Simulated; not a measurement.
## ScB (built on the sites of a database entry of LaIn): heat capacity C_V against temperature, fitted and tested on a withheld row

System: ScB (built on the sites of a database entry of LaIn), 1 Sc and 1 B in the cell, space group Pm-3m. Cell as run: a = 2.934, b = 2.934, c = 2.934 Å, angles 90.0, 90.0, 90.0°, 2 atoms. From the study “Lattice dynamics of ScB (built on the sites of a database entry of LaIn)”.

Method: DFT PBEsol, scalar-relativistic, plane waves, PAW. Settings shared by all rows: cutoff 420 eV, 12×12×12 k-mesh, 4×4×4 q-mesh, Methfessel-Paxton occupations, smearing width 0.15 eV. The starting cell was built on a prototype and not taken from a measurement, so the phase need not exist. These are harmonic frequencies at zero temperature: anharmonic shifts, linewidths and thermal expansion are left out.

Harmonic thermodynamic functions per atom, from the density of states. Interpolated from a 4×4×4 q mesh.

Results; the value marked ? is withheld:

```
temperature (K)  heat capacity C_V (J/mol-atom/K)
              0                              0.00
             50                              2.86
            100                              8.68
            200                             16.89
            300                             20.60
            400                             22.30
            500                                 ?
            600                             23.70
            700                             24.02
            800                             24.23
            900                             24.38
           1000                             24.48
```

Fit the rows given and predict the heat capacity C_V at temperature = 500 K.

**Law.** At high temperature the harmonic heat capacity approaches 3R as C_V = 3R (1 − Θ²/20T² + b/T⁴), a parabola in 1/T², with Θ the second-moment Debye temperature. Only rows above 0.85 × 3R are used. In symbols, C_V = c0 + c1 w + c2 w², w = 10⁴/T², with heat capacity C_V in J/mol-atom/K.

**Fit.** Least squares on 6 rows gives c0 = 24.9414, c1 = -46.5852 and c2 = 69.1365.

```
temperature (K)         w  computed     fit  computed − fit
            400    0.0625     22.30  22.300           0.000
            600  0.027778     23.70  23.701          -0.001
            700  0.020408     24.02  24.019           0.001
            800  0.015625     24.23  24.230           0.000
            900  0.012346     24.38  24.377           0.003
           1000      0.01     24.48  24.482          -0.002
```

The intercept, 24.94, stands against 3R = 24.94 J/(mol K). From the linear term, Θ = √(−20 × 10⁴ c1 / c0) = 611 K.

**Prediction.** At temperature = 500 K, w = 0.04, so the law predicts 23.189 J/mol-atom/K. The computed value is 23.19 J/mol-atom/K, within one unit of its last digit of the prediction. The row lies between fitted rows, so this is an interpolation. The miss is of the size of the rounding of the printed values.

Cost of the run (DFPT phonons, PBEsol, ScB, 2 atoms, k-mesh 12×12×12, cutoff 420 eV, q-mesh 4×4×4): 81 s of wall time on 4 threads of Arm Neoverse V2, shared host.

[Logs are printed without paths, hosts, clocks, repeated set-up lines and the standing remarks that a program may print on its own settings, such as how far it seeks lower states.]

[Hosts, paths, dates, database ids (printed as entryN), source tags and the programs' standing remarks are cut or masked in the printed files.]
